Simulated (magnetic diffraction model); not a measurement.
**Which magnetic order? Ce₃Ir₄Pb₁₃**

Space group Pm-3n (no. 223), a = 10.5220 Å.

| site | atom | x | y | z |
| --- | --- | --- | --- | --- |
| 24k | Pb | 0 | 0.8589 | 0.6894 |
| 2a | Pb | 0 | 0 | 0 |
| 8e | Ir | 3/4 | 3/4 | 3/4 |
| 6c | Ce | 1/4 | 0 | 1/2 |

This is a made-up structure (elements placed in a structure type, unrelaxed), so the numbers test the method and describe no known phase.

Only Ce is taken to order (form factors of Ce3+); orders and moment sizes are assumed, and not adapted to the symmetry. Radiation: neutrons of λ = 4.2 Å (absorption by Ir left out), 5° to 100°; isotropic B of 0.49 Å² (Pb), 0.41 Å² (Ir) and 0.65 Å² (Ce). The intensities are simulated: I ∝ L Σ (|F_N|² + |F_M⊥|²) for unpolarised neutrons, with F_M = 2.695 fm/μB × Σ f(s) S exp(2πi Q·r) exp(−B s²) at Q = H ± k (one set where k and −k are equivalent), only the part normal to Q counting and L = 1/(sin²θ cos θ). For collinear order S is the moment m, which repeats by lattice and centring translations R with the sign exp(−2πi k·R). Form factors are spin-only for 3d ions and dipole or tabulated for f ions, scattering lengths are Sears's of 1992, and absorption is left out. A label names one of the reflections at its angle. The strongest nuclear line in the range is 100, and lines under 0.2 are left out.

Above the ordering temperature:

```tsv
2θ (°)	index	I
32.79	(1 1 0)	1.6
47.05	(2 0 0)	8.5
53.01	(2 1 0)	3.8
58.53	(2 1 1)	3.0
68.74	(2 2 0)	4.6
78.27	(3 1 0)	18.0
87.48	(2 2 2)	7.1
92.04	(3 2 0)	100.0
96.62	(3 2 1)	43.6
```

Below it (cell unchanged):

| 2θ (°) | I |
| --- | --- |
| 16.23 | 0.7 |
| 28.30 | 0.4 |
| 32.79 | 1.6 |
| 43.85 | 0.8 |
| 47.05 | 8.5 |
| 50.10 | 0.4 |
| 53.01 | 3.8 |
| 58.53 | 3.0 |
| 66.27 | 0.3 |
| 68.74 | 4.6 |
| 71.17 | 0.2 |
| 78.27 | 18.0 |
| 85.19 | 0.3 |
| 87.48 | 7.1 |
| 89.76 | 0.2 |
| 92.04 | 100.0 |
| 96.62 | 43.6 |

**Question.** Check that the new lines index with k = (1/2 0 1/2), then choose among these models:
A. collinear moments along [001], 1.2 μB on Ce; signs + at (1/4, 0, 1/2), + at (1/2, 3/4, 0), + at (0, 1/2, 1/4), − at (3/4, 0, 1/2), − at (1/2, 1/4, 0), + at (0, 1/2, 3/4)
B. collinear moments along [101], 1.2 μB on Ce; signs + at (1/4, 0, 1/2), − at (1/2, 3/4, 0), − at (0, 1/2, 1/4), + at (3/4, 0, 1/2), − at (1/2, 1/4, 0), − at (0, 1/2, 3/4)
C. collinear moments along [101], 1.2 μB on Ce; signs + at (1/4, 0, 1/2), + at (1/2, 3/4, 0), + at (0, 1/2, 1/4), − at (3/4, 0, 1/2), − at (1/2, 1/4, 0), + at (0, 1/2, 3/4)
D. collinear moments along [001], 1.2 μB on Ce; signs + at (1/4, 0, 1/2), − at (1/2, 3/4, 0), − at (0, 1/2, 1/4), + at (3/4, 0, 1/2), − at (1/2, 1/4, 0), − at (0, 1/2, 3/4)

The new lines index as (1/2 0 1/2) at 16.23°, (1/2 1 1/2) at 28.30°, (3/2 1 1/2) at 43.85° and (3/2 0 3/2) at 50.10°, that is as H ± k with k = (1/2 0 1/2), one of 3 inequivalent arms of its star (k and −k counted as one), which a powder can't tell apart. Half indices mean that the moments reverse under translations with k·R a half-integer, and the magnetic cell has twice the primitive volume.

Magnetic intensity, observed (below minus above) and for each model:

| 2θ (°) | index | observed | A | B | C | D |
| --- | --- | --- | --- | --- | --- | --- |
| 16.23 | (1/2 0 1/2) | 0.7 | 0.7 | 0.2 | 0.7 | 0.7 |
| 43.85 | (3/2 1 1/2) | 0.8 | 0.8 | 0.2 | 0.8 | 0.2 |

Models A and C match alike on every line, so these data can't choose among them (such ties are often domains of one structure).

The structure used: k = (1/2 0 1/2), collinear moments along [001], 1.2 μB on Ce; signs + at (1/4, 0, 1/2), + at (1/2, 3/4, 0), + at (0, 1/2, 1/4), − at (3/4, 0, 1/2), − at (1/2, 1/4, 0), + at (0, 1/2, 3/4).

[Logs are printed without paths, hosts, clocks, repeated set-up lines and the standing remarks that a program may print on its own settings, such as how far it seeks lower states.]
